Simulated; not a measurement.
# Gaps and decay in BeTe/ZnS stacks, part 3 of 5

How do the layer thicknesses change the gap of BeTe/ZnS? The crystals are BeTe zinc blende(001) and ZnS zinc blende(001), on a common net of side 4.002 Å (+0.0 % and +3.9 % against typed lattice constants near PBE's). Layer spacings come from each crystal relaxed along the normal on that net, and the joins take bond lengths estimated from both crystals. The stacks are then relaxed. The first steps treat the bulk crystals alone.

PBE DFT, plane waves, PAW files (the session's first sound run).

So far, gap on path (eV): step 3 (band edges, strain -0.0001, crystal BeTe zinc blende(001)) 2.02; step 5 (the bulk crystal and its band edges, strain 0.0385, crystal ZnS zinc blende(001)) 1.70.

### Step 7. Band edges of the superlattice, atomic layers of each crystal 4×4

The band edges of this cell are searched, off the mesh as well. The next step's energy window follows from its gap.

input.yaml

```yaml
crystal:
  lattice:
    - [4.002, 0.0, 0.0]
    - [0.0, 4.002, 0.0]
    - [0.0, 0.0, 10.7855847646]
  atoms:
    - { symbol: Te, position: [0.5, 0.0, -0.005723799] }
    - { symbol: Be, position: [0.5, 0.5, 0.1225131957] }
    - { symbol: Te, position: [0.0, 0.5, 0.2526695432] }
    - { symbol: Be, position: [0.0, 0.0, 0.3830154954] }
    - { symbol: S, position: [0.5, 0.0, 0.478673581] }
    - { symbol: Zn, position: [0.5, 0.5, 0.5990756646] }
    - { symbol: S, position: [0.0, 0.5, 0.718714082] }
    - { symbol: Zn, position: [0.0, 0.0, 0.8385096736] }
kpoints:
  mp_grid: { grid: [6, 6, 2] }
  band_path: { path: [VBM, CBM], npoints: 24 }
scf:
  occupations: { method: fixed }
  max_iter: 120
hamiltonian:
  xc: pbe
output:
  eigenvalues: true
  write_potential: true
  write_density: true
  volumetric_format: npy
  elf: true
```

On the command line:

```bash
$ dft run input.yaml --threads 4 --pin off --max-ram 10240MiB --backend cpu --events-out ev --progress --plain --runs-dir out
```

Numbers of over 12 decimals in the logs are rounded to 6 here.

The log of the run:

```text
[...]
Crystal: 8 atoms, lattice volume = 172.742 Å³
Basis set: ecut = 420 eV, 3349 PW (Γ)
Bands: 44, of which v1, the nominal top of the filled ones, is band 36 counted from 1 (35 counted from 0)
Symmetry: 4 space group operations
[...]
k-points: 32 of 72
[...]
SCF iter   1: F=—  HF=-22592.216921 eV  |F-HF|=—  |Δ(HF+E_count)|=         —  Δρ=9.06e-4  dr2=7.84e-3  ethr=1.77e-3  ⟨swp⟩=5.7  Hψ=5402  notcnv=0  defer=181
[...]
SCF iter   7: F=-22592.214834 eV  HF=-22592.214834 eV  |F-HF|=1.20e-7  |Δ(HF+E_count)|=   1.06e-6  Δρ=6.69e-6  dr2=9.13e-8  ethr=1.39e-10  ⟨swp⟩=11.7  Hψ=7312  notcnv=0
SCF 1 converged in 7 iterations: F = -22592.214834 eV  dr2 = 9.13e-8
[...]
SCF converged after 7 iterations
Free energy (F): -22592.214834 eV
[...]
Internal energy: -22592.214834 eV  (E = F + TS)
E sigma→0 (E₀):  -22592.214834 eV
Fermi energy:    6.744360 eV
[...]
--- Band table (eV; the first three rows and the last of 32) ---
  k-point 0: bands = [... 32 lower, 5.0091, 6.2767, 6.3949, 6.7444, 8.5818, 8.7035, 9.2213, 9.5662, ... 4 higher]
  k-point 1: bands = [... 32 lower, 5.3161, 5.3782, 6.1759, 6.6195, 8.7427, 9.0619, 9.2439, 9.7953, ... 4 higher]
  k-point 2: bands = [... 32 lower, 5.1299, 5.2249, 5.8519, 6.7069, 9.0338, 9.2515, 10.0471, 10.1845, ... 4 higher]
  k-point 31: bands = [... 32 lower, 3.8887, 3.8959, 3.8968, 4.0903, 9.7631, 9.8622, 9.8871, 10.4304, ... 4 higher]
```

Wall time 48 s (4 threads of Arm Neoverse V1, shared host); peak memory 0.7 GiB.

This step gave:

| Property | Result |
| --- | --- |
| free energy | -22592.2148 eV |
| gap on the k-mesh | 1.837 eV |
| gap on path | 1.837 eV, by band count; negative where bands overlap |

Levels at VBM (eV): -7.09, -7.05, -7.03, -6.90, -6.86, -6.81, -6.77, -6.66, -6.62, -6.61, -5.03, -3.63, -3.22, -3.12, -3.06, -2.21, -2.11, -1.84, -1.74, -0.47, -0.35, 0.00, 1.84, 1.96, 2.48, 2.82, 3.23, 3.91, 4.43, 4.50.

Electrostatic potential energy in the ca plane at fractional y = 0.000, with atoms of Te and Be and S and Zn within 0.2 Å of it. With pseudopotentials it is smooth inside the atoms' cores, unlike the true potential.

Values in eV, 6 rows by 16 columns, each cell a mean:
```
  9  10  11  10   8  -9 -20   1   9  11  11   8  -9 -27 -13   6
 -6   4  10  11  10   7   4  -5   0   9  11  10   7   2   2  -5
  8  -5   9  11  11  10  -5 -27 -24   5  10  10  10   9  -3   7
  3  -4   9  11  11  10  -2 -26 -20   6  10  10  10   8  -2   2
 -2   7  10  11  10   5   1   2   6  10  11  10   3  -6   0  -1
 10  10  11  10   8 -14 -27  -1   9  11  11   8 -14 -31 -17   7
```
Columns run along c (10.8 Å; values clipped at the 3rd and 97th percentile), rows up along a (4.0 Å). Atoms in or near the plane, at fractional coordinates: Te at (0.99, 0.50), Be at (0.38, 0.00), S at (0.48, 0.50), Zn at (0.84, 0.00).

ELF in the ca plane at fractional y = 0.000, with atoms of Te and Be and S and Zn within 0.2 Å of it. It is the smooth field of the valence electrons, not physical close to the nuclei.

Ten even steps from '_' (0.00) to '@' (0.91), each cell a mean:
```
::..__________..----______----::__________......______..::--
**++--..______..::::..::**%%%%**--..________..........::++**
++****==..______....::**@@@@@@%%**==..______....::::--**##**
--==++++--__________--##@@@@%%%%%%##--________..::--****++--
__::++**==..________==%%@@##::==%%%%++..________..==**++--__
__..==**==..________==%%@@++__--%%%%**::________..++**++::__
..--++**--__________--%%@@%%++**%%##==..________..==****==..
==++**++::________..::##@@@@@@%%##++::________..::::==##**++
****++::________....::==%%@@@@##++::________....::..::==**##
==--::________..::--..__--****==..________......______::--++
..____________::----______..::..__________......______..::::
```
Columns run along c (10.8 Å), rows up along a (4.0 Å). Atoms in or near the plane, at fractional coordinates: Te at (0.99, 0.50), Be at (0.38, 0.00), S at (0.48, 0.50), Zn at (0.84, 0.00).

Valence density in the ca plane at fractional y = 0.000, with atoms of Te and Be and S and Zn within 0.2 Å of it. It is the smooth field of the valence electrons, not physical close to the nuclei.

Ten steps, logarithmic in the rise over the least value, from '0' (0 e/Å³) to '9' (35 e/Å³), each cell a mean:
```
000000000000000000000013686210
100000000000111000000001343111
211000000001122110000000111112
531000000001223221000000001134
752100000001222221000000001257
863100000001221221000000001257
642100000001232221000000001246
321000000001122210000000011123
110000000000111100000001122111
000000000000000000000002564210
000000000000000000000013797310
```
Columns run along c (10.8 Å), rows up along a (4.0 Å). Atoms in or near the plane, at fractional coordinates: Te at (0.99, 0.50), Be at (0.38, 0.00), S at (0.48, 0.50), Zn at (0.84, 0.00).

The searched edges give 1.84 eV, as on the mesh.

### Step 8. Minibands and complex bands along the stacking, atomic layers of each crystal 4×4, gap between the searched band edges 1.83746 eV

This step: PBE DFT, plane waves, PAW files; complex bands by layer matching along the plane's normal.

The whole cell is now the period, so open channels are minibands and Im kz is the decay through the stack.

input.yaml: that of step 7 with these lines changed.

```diff
@@ -16,3 +16,2 @@
   mp_grid: { grid: [6, 6, 2] }
-  band_path: { path: [VBM, CBM], npoints: 24 }
 scf:
@@ -24,5 +23,6 @@
   eigenvalues: true
-  write_potential: true
-  write_density: true
-  volumetric_format: npy
-  elf: true
+  transmission:
+    leads: [[0, 0]]
+    kpoints: [[0.0, 0.0], [0.5, 0.0]]
+    e_range: [-1.5, 3.34]
+    de: 0.07
```

The log of the run:

```text
[...]
Crystal: 8 atoms, lattice volume = 172.742 Å³
Basis set: ecut = 420 eV, 3349 PW (Γ)
Bands: 44, of which v1, the nominal top of the filled ones, is band 36 counted from 1 (35 counted from 0)
Symmetry: 4 space group operations
[...]
k-points: 32 of 72
[...]
SCF iter   1: F=—  HF=-22592.216921 eV  |F-HF|=—  |Δ(HF+E_count)|=         —  Δρ=9.06e-4  dr2=7.84e-3  ethr=1.77e-3  ⟨swp⟩=5.7  Hψ=5402  notcnv=0  defer=181
[...]
SCF iter   7: F=-22592.214834 eV  HF=-22592.214834 eV  |F-HF|=1.20e-7  |Δ(HF+E_count)|=   1.06e-6  Δρ=6.69e-6  dr2=9.13e-8  ethr=1.39e-10  ⟨swp⟩=11.7  Hψ=7312  notcnv=0
SCF 1 converged in 7 iterations: F = -22592.214834 eV  dr2 = 9.13e-8
[...]
transmission: 14 of 28 steps passed
transmission: 28 of 28 steps passed
SCF converged after 7 iterations
Free energy (F): -22592.214834 eV
[...]
Internal energy: -22592.214834 eV  (E = F + TS)
E sigma→0 (E₀):  -22592.214834 eV
Fermi energy:    6.744360 eV
[...]
--- Band table (eV; the first three rows and the last of 32) ---
  k-point 0: bands = [... 32 lower, 5.0091, 6.2767, 6.3949, 6.7444, 8.5818, 8.7035, 9.2213, 9.5662, ... 4 higher]
  k-point 1: bands = [... 32 lower, 5.3161, 5.3782, 6.1759, 6.6195, 8.7427, 9.0619, 9.2439, 9.7953, ... 4 higher]
  k-point 2: bands = [... 32 lower, 5.1299, 5.2249, 5.8519, 6.7069, 9.0338, 9.2515, 10.0471, 10.1845, ... 4 higher]
  k-point 31: bands = [... 32 lower, 3.8887, 3.8959, 3.8968, 4.0903, 9.7631, 9.8622, 9.8871, 10.4304, ... 4 higher]
--- Transmission ---
  basis      : 137 plane waves across, 14 finite elements along
  points     : 2, as listed
  energies   : 70 from -1.500000 to 3.330000 eV about the Fermi level, 0.070000 eV apart; the leads are filled to 0.918731 eV, and channels, transmission and decay are at 0.950000 eV
  crystal 0  : Te2Be2S2Zn2, at the sites [0, 0], period 10.7856 Å: whole cells are its period
    offset         : up to 0.0000 Å between an atom of the period and one for which it stands
    channels       : 0.000000e0 a spin
    conductance    : none, the energies end too early or step too widely for 300 K: set another output.transmission.e_range or a lower de, or, where they end at an eighth of basis.ecutwfc, a higher one
    slowest decay  : 0.1649 /Å at (0.0000, 0.0000)
```

Run time: 20 s. Hardware: 4 threads; peak memory 0.78 GiB.

This step gave:

```yaml
decay_constant_at_the_filling_level_zone_centre: 0.1649 Å⁻¹
decay_constant_at_the_filling_level_slowest_listed_point: 0.1649 Å⁻¹
```

Lower lead, k parallel (0, 0); values up to 1.5 1/Å, a degenerate pair printed once or twice; energies at which all values exceed this have no row. The Im kz of the slowest decaying states by energy, zero at the highest filled level on the SCF mesh:

| energy (eV) | decay 1 (Å⁻¹) | decay 2 (Å⁻¹) | decay 3 (Å⁻¹) | decay 4 (Å⁻¹) |
| --- | --- | --- | --- | --- |
| -1.5000 | 0.0246 | 0.839 | 1.16 | 1.49 |
| -1.2200 | 0.0999 | 0.181 | 0.807 | 1.11 |
| -1.0100 | 0.132 | 0.215 | 0.784 | 1.07 |
| -0.7300 | 0.114 | 0.227 | 0.754 | 1.02 |
| -0.5200 | 0.215 | 0.731 | 0.974 | 1.42 |
| -0.2400 | 0.100 | 0.139 | 0.148 | 0.700 |
| -0.0300 | 0.131 | 0.221 | 0.676 | 0.870 |
| 0.2500 | 0.155 | 0.225 | 0.282 | 0.644 |
| 0.5300 | 0.166 | 0.292 | 0.322 | 0.612 |
| 0.7400 | 0.168 | 0.322 | 0.343 | 0.590 |
| 1.0200 | 0.163 | 0.350 | 0.364 | 0.570 |
| 1.2300 | 0.151 | 0.364 | 0.375 | 0.519 |
| 1.5100 | 0.123 | 0.376 | 0.384 | 0.440 |
| 1.7200 | 0.0803 | 0.363 | 0.381 | 0.388 |
| 2.0000 | 0.0290 | 0.311 | 0.382 | 0.389 |
| 2.2800 | 0.119 | 0.232 | 0.379 | 0.386 |
| 2.4900 | 0.0743 | 0.374 | 0.380 | 1.19 |
| 2.7700 | 0.0625 | 0.133 | 0.362 | 0.368 |
| 2.9800 | 0.0986 | 0.157 | 0.350 | 0.356 |
| 3.2600 | 0.161 | 0.328 | 0.335 | 1.13 |

Lower lead, k parallel (0, 0). The Re kz of states that move upwards by energy, zero at the highest filled level on the SCF mesh:

| energy (eV) | channel 1 (Å⁻¹) | channel 2 (Å⁻¹) |
| --- | --- | --- |
| -1.430 | 0.216 | - |
| -1.220 | -0.229 | - |
| -1.010 | -0.185 | - |
| -0.800 | -0.138 | - |
| -0.590 | -0.0799 | - |
| -0.380 | -0.0781 | - |
| -0.170 | - | - |
| -0.030 | -0.0975 | - |
| 0.180 | - | - |
| 0.390 | - | - |
| 0.600 | - | - |
| 0.810 | - | - |
| 1.020 | - | - |
| 1.230 | - | - |
| 1.370 | - | - |
| 1.580 | - | - |
| 1.790 | - | - |
| 2.000 | 0.0871 | - |
| 2.210 | 0.173 | - |
| 2.420 | - | - |
| 2.630 | - | - |
| 2.770 | - | - |
| 2.980 | 0.244 | - |
| 3.190 | -0.271 | - |

Lower lead, k parallel (0.5, 0); values up to 1.5 1/Å, a degenerate pair printed once or twice; energies at which all values exceed this have no row. The Im kz of the slowest decaying states by energy, zero at the highest filled level on the SCF mesh:

```
energy (eV)  decay 1 (Å⁻¹)  decay 2 (Å⁻¹)  decay 3 (Å⁻¹)  decay 4 (Å⁻¹)
    -1.5000          0.579          0.625           1.18           1.19
    -1.2200         0.0815          0.379          0.511           1.14
    -1.0100          0.123          0.154          0.524          0.550
    -0.7300          0.182          0.206          0.635          0.637
    -0.5200          0.211          0.232          0.665          0.671
    -0.2400          0.237          0.257          0.688          0.696
    -0.0300          0.251          0.269          0.697          0.706
     0.2500          0.263          0.279          0.703          0.712
     0.5300          0.268          0.283          0.703          0.712
     0.7400          0.268          0.281          0.700          0.709
     1.0200          0.262          0.272          0.692          0.702
     1.2300          0.253          0.260          0.684          0.694
     1.5100          0.235          0.236          0.671          0.681
     1.7200          0.209          0.215          0.659          0.669
     2.0000          0.151          0.175          0.641          0.651
     2.2800          0.101          0.620          0.631          0.644
     2.4900          0.602          0.610          0.613          0.642
     2.7700          0.119          0.560          0.576          0.588
     2.9800         0.0913          0.144          0.518          0.551
     3.2600          0.123          0.147          0.452          0.487
```

At the listed wavevectors the last open channel is at -0.03 eV and the next at +1.86 eV on the grid. At +0.95 eV, the grid energy nearest the filling level (the middle of the gap on the SCF mesh), the slowest state at the listed wavevectors decays with κ = 0.165 Å⁻¹, its amplitude falling by e over 6.1 Å.

### Step 9. Relaxing the interfaces, stack BeTe 2 / ZnS 8, atomic layers of each crystal 2×8

This step: PBE DFT, plane waves, PAW files.

System of this step: BeTe (2) / ZnS (8). The cell holds 10 atoms: 1 Te, 1 Be, 4 S and 4 Zn. Cell: a = 4.002 Å, b = 4.002 Å, c = 13.439 Å, α = 81.4°, β = 81.4°, γ = 90.0°. Regions: 0: BeTe, 2 atoms (1 Te and 1 Be); 1: ZnS, 8 atoms (4 S and 4 Zn). The structure's axis is c.

The stack is relaxed at a fixed cell, since the spacings at the joins were only estimated. The total length stays as laid.

input.yaml

```yaml
crystal:
  lattice:
    - [4.002, 0.0, 0.0]
    - [0.0, 4.002, 0.0]
    - [2.001, 2.001, 13.1380003869]
  atoms:
    - { symbol: Te, position: [0.5, 0.0, 0.0] }
    - { symbol: Be, position: [0.4460830569, 0.4460830569, 0.1078338861] }
    - { symbol: S, position: [-0.0848941042, 0.4151058958, 0.1697882083] }
    - { symbol: Zn, position: [-0.1342343647, -0.1342343647, 0.2684687294] }
    - { symbol: S, position: [0.3164253747, -0.1835746253, 0.3671492505] }
    - { symbol: Zn, position: [0.2670851142, 0.2670851142, 0.4658297717] }
    - { symbol: S, position: [-0.2822551464, 0.2177448536, 0.5645102928] }
    - { symbol: Zn, position: [-0.3315954069, -0.3315954069, 0.6631908139] }
    - { symbol: S, position: [0.1190643325, -0.3809356675, 0.761871335] }
    - { symbol: Zn, position: [0.069724072, 0.069724072, 0.8605518561] }
kpoints:
  mp_grid: { grid: [6, 6, 2] }
scf:
  occupations: { method: fixed }
  max_iter: 120
hamiltonian:
  xc: pbe
output:
  eigenvalues: false
  forces: true
relax:
  f_tol: 0.02
  max_steps: 40
```

The log of the run:

```text
Warning: crystal.symmetry: narrowed to the stabiliser of the k-point mesh — unitary ops 4 → 1; excluded 3 operations that carry a point of the 6×6×2 mesh (shift [0, 0, 0]) off the mesh (the run samples exactly the mesh kpoints.mp_grid names, as under crystal.symmetry.detect: false, and its converged state has the mesh's symmetry, not the crystal's; ε∞, the Born charges and the force constants of a linear response (`dielectric:` by the response, `phonons.method: dfpt`) are averaged over those of the crystal's operations that the state keeps within a tolerance, where `mesh_tensors`, `unaveraged_element` or `gamma_mean_max_change_ev_ang2` stands beside them; [rest of the remark cut]
[...]
Crystal: 10 atoms, lattice volume = 210.418 Å³
Basis set: ecut = 420 eV, 4111 PW (Γ), exchange–correlation on 54×54×180 points (8 copies of the dense FFT grid, shifted against one another)
Bands: 55, of which v1, the nominal top of the filled ones, is band 45 counted from 1 (44 counted from 0)
Symmetry: 1 space group operations
k-points: 40 of 72 (time reversal used)
[...]
SCF iter   1: F=—  HF=-23963.985449 eV  |F-HF|=—  |Δ(HF+E_count)|=         —  Δρ=1.19e-3  dr2=1.07e-2  ethr=1.77e-3  ⟨swp⟩=5.5  Hψ=8567  notcnv=0  defer=277
[...]
SCF iter   6: F=-23963.983464 eV  HF=-23963.983464 eV  |F-HF|=1.97e-7  |Δ(HF+E_count)|=   4.20e-7  Δρ=3.66e-5  dr2=3.97e-6  ethr=1.11e-8  ⟨swp⟩=4.5  Hψ=7559  notcnv=0
SCF 1 converged in 6 iterations: F = -23963.983464 eV  dr2 = 3.97e-6
[...]
relax step   1: F+E_penalty+E_count = -23963.98346434 eV  Δ(F+E_penalty+E_count) = +0.000e0 eV  max|allowed force component| = 9.324e-1 eV/Å  Δτ_max = 0.0000 Å  (6 SCF iters, dr2 threshold 1.00e-5 eV, accepted)
[...]
SCF iter   6: F=-23964.125415 eV  HF=-23964.125413 eV  |F-HF|=2.03e-6  |Δ(HF+E_count)|=   2.06e-5  Δρ=5.03e-5  dr2=8.30e-6  ethr=6.04e-8  ⟨swp⟩=4.6  Hψ=7524  notcnv=0
SCF 2 converged in 6 iterations: F = -23964.125415 eV  dr2 = 8.30e-6
relax step   2: F+E_penalty+E_count = -23964.12541540 eV  Δ(F+E_penalty+E_count) = -1.420e-1 eV  max|allowed force component| = 7.702e-1 eV/Å  Δτ_max = 0.1954 Å  (6 SCF iters, dr2 threshold 5.43e-5 eV, accepted)
SCF iter   1: F=—  HF=-23964.161173 eV  |F-HF|=—  |Δ(HF+E_count)|=         —  Δρ=1.61e-3  dr2=1.06e-2  ethr=6.76e-5  ⟨swp⟩=6.1  Hψ=5301  notcnv=0  defer=200
[...]
SCF iter   5: F=-23964.159374 eV  HF=-23964.159373 eV  |F-HF|=1.16e-6  |Δ(HF+E_count)|=   4.35e-6  Δρ=3.69e-5  dr2=4.43e-6  ethr=4.12e-8  ⟨swp⟩=4.1  Hψ=7425  notcnv=0
SCF 3 converged in 5 iterations: F = -23964.159374 eV  dr2 = 4.43e-6
relax step   3: F+E_penalty+E_count = -23964.15937375 eV  Δ(F+E_penalty+E_count) = -3.396e-2 eV  max|allowed force component| = 1.571e-1 eV/Å  Δτ_max = 0.0526 Å  (5 SCF iters, dr2 threshold 3.71e-5 eV, accepted)
[...]
relax step   4: F+E_penalty+E_count = -23964.16192368 eV  Δ(F+E_penalty+E_count) = -2.550e-3 eV  max|allowed force component| = 2.812e-2 eV/Å  Δτ_max = 0.0250 Å  (5 SCF iters, dr2 threshold 1.54e-6 eV, accepted)
SCF iter   1: F=—  HF=-23964.162003 eV  |F-HF|=—  |Δ(HF+E_count)|=         —  Δρ=2.31e-4  dr2=5.31e-5  ethr=6.53e-7  ⟨swp⟩=3.5  Hψ=4557  notcnv=0  defer=200
[...]
SCF iter   5: F=-23964.162011 eV  HF=-23964.162011 eV  |F-HF|=8.49e-9  |Δ(HF+E_count)|=   8.68e-8  Δρ=2.82e-6  dr2=2.43e-8  ethr=1.11e-10  ⟨swp⟩=4.8  Hψ=7614  notcnv=0
SCF 5 converged in 5 iterations: F = -23964.162011 eV  dr2 = 2.43e-8
relax step   5: F+E_penalty+E_count = -23964.16201140 eV  Δ(F+E_penalty+E_count) = -8.772e-5 eV  max|allowed force component| = 1.624e-2 eV/Å  Δτ_max = 0.0062 Å  (5 SCF iters, accepted)
SCF converged after 5 iterations
Free energy (F): -23964.162011 eV
[...]
Internal energy: -23964.162011 eV  (E = F + TS)
E sigma→0 (E₀):  -23964.162011 eV
Fermi energy:    6.137441 eV
[...]
--- Forces (eV/Å), atoms counted from 1 ---
  atom   1  Te    -0.00000541    -0.00000156     0.00665088
  atom   2  Be    -0.00001292    -0.00000057    -0.00342135
  atom   3  S      0.00000930     0.00000152    -0.00074665
  atom   4  Zn     0.00000336    -0.00000027     0.00453051
  atom   5  S      0.00000145     0.00000017    -0.00348237
  atom   6  Zn    -0.00000106     0.00000018     0.00275072
  atom   7  S      0.00000090    -0.00000144    -0.00392047
  atom   8  Zn    -0.00000251     0.00000055     0.00819673
  atom   9  S      0.00000413     0.00000070    -0.01623809
  atom  10  Zn     0.00000243     0.00000077     0.00574097
  max |Σ_I F_I| component: 6.09e-5 eV/Å
--- Relaxed structure (5 steps of the walk, 5 accepted, 0 SCFs on fresh bases) ---
  F+E_penalty+E_count = -23964.16201140 eV   max|allowed force component| = 1.624e-2 eV/Å
  atoms:
    - { symbol: Te, position: [0.505457, 0.00545687, -0.010909] }
    - { symbol: Be, position: [0.452593, 0.452602, 0.094801] }
    - { symbol: S, position: [-0.087117, 0.412887, 0.174222] }
    - { symbol: Zn, position: [-0.136641, -0.136643, 0.273282] }
    - { symbol: S, position: [0.314295, -0.185706, 0.371408] }
    - { symbol: Zn, position: [0.265414, 0.265411, 0.469172] }
    - { symbol: S, position: [-0.283632, 0.216369, 0.567263] }
    - { symbol: Zn, position: [-0.332443, -0.332446, 0.664892] }
    - { symbol: S, position: [0.118302, -0.381699, 0.763402] }
    - { symbol: Zn, position: [0.069174, 0.069171, 0.861660] }
[...]
```

Run time: 42 s. Hardware: 4 threads; peak memory 0.73 GiB; 2.8 min of CPU time.

Relaxation path:

```csv
step,energy less that of the first step (eV),largest force component (eV/Å)
1,0.0000,0.9324
2,-0.1420,0.7702
3,-0.1759,0.1571
4,-0.1785,0.0281
5,-0.1785,0.0162
```

The atoms that moved most (Å):

```csv
atom,dx,dy,dz,length
Be2,0.000,0.000,-0.171,0.171
Te1,0.000,0.000,-0.143,0.143
Zn4,0.000,0.000,0.063,0.063
S3,0.000,0.000,0.058,0.058
S5,0.000,0.000,0.056,0.056
Zn6,0.000,0.000,0.044,0.044
S7,0.000,0.000,0.036,0.036
Zn8,0.000,0.000,0.022,0.022
```

This step gave:

```yaml
free_energy: -23964.1620 eV
fermi_energy: 6.137 eV
```

The largest force component on a free atom ends at 0.016 eV/Å.

[end of part 3 of 5]

[Logs are printed without paths, hosts, clocks, repeated set-up lines and the standing remarks that a program may print on its own settings, such as how far it seeks lower states.]

[Hosts, paths, dates, database ids (printed as entryN), source tags and the programs' standing remarks are cut or masked in the printed files.]
